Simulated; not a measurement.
Entries from a set of simulations; values are calculated unless marked as measured.

**Phonon-limited resistivity of Au-Os-Os-Au stack of (111) layers**

The cell holds 4 atoms: 2 Au and 2 Os. Its edges and angles: a = 2.738 Å, b = 2.738 Å, c = 37.074 Å, α = 90.0°, β = 90.0°, γ = 120.0°. Vacuum lies along c.

```xyz
4
Lattice="2.7382 0.0000 0.0000 -1.3691 2.3714 0.0000 0.0000 0.0000 37.0736" Properties=species:S:1:pos:R:3
Au    0.0000    0.0000    5.3609
Os    0.0000    1.5809    7.8208
Os    1.3691    0.7905    9.8160
Au    0.0000    0.0000   12.2759
```

| Quantity | Value |
| --- | --- |
| method | DFT PBEsol, scalar-relativistic, plane waves, PAW; PAW set soft_1 |
| program | unnamed code |
| settings of one run | cutoff 420 eV, 12×12×1 k-mesh, Methfessel-Paxton occupations, smearing width 0.2 eV, 18×18×1 scattering mesh, 3×3×1 q-mesh, PAW set soft 1 |
| cost | 9 runs, 33 min in all on 4 threads of Arm Neoverse V1, shared host (the runs of this entry) |
| notes | Values taken over the cell’s volume include its vacuum. The program’s warnings: symmetry narrowed by fft grid. No spin–orbit coupling, which matters for Au and Os. The structure is a hand-built model. By the run’s own test, which takes the component that moves most, the resistivity at 300 K moves by 9 % between its two finest scattering meshes, so it is not converged. In the run quoted no mode is imaginary at the wavevectors of the 3×3×1 mesh; wavevectors off that mesh are interpolated. Only scattering by harmonic phonons counts; impurities, grain boundaries and thermal expansion are left out. The structure was built by hand as an ordered model, and its stability against other phases was not tested. |
| run | PBEsol, q 3×3×1, k 12×12×1, scattering 18×18×1 |
| coupling constant λ | 0.343 |
| log mean phonon energy ħω_log | 14.9 meV |
| states at the Fermi level | 1.09 states/eV/spin/cell |
| sheet resistance at 300 K | 63.8 Ω per square |
| change between its two finest scattering meshes | λ 1 %, resistivity at 300 K 9 % |
| time of that run | 12 min |

On the last rung that gave a resistivity at the base settings (q 3×3×1, k 12×12×1, scattering 18×18×1), Au-Os-Os-Au stack of (111) layers has λ = 0.34 and a phonon-limited sheet resistance of 63.8 Ω per square at 300 K.

[Logs are printed without paths, hosts, clocks, repeated set-up lines and the standing remarks that a program may print on its own settings, such as how far it seeks lower states.]

[Hosts, paths, dates, database ids (printed as entryN), source tags and the programs' standing remarks are cut or masked in the printed files.]
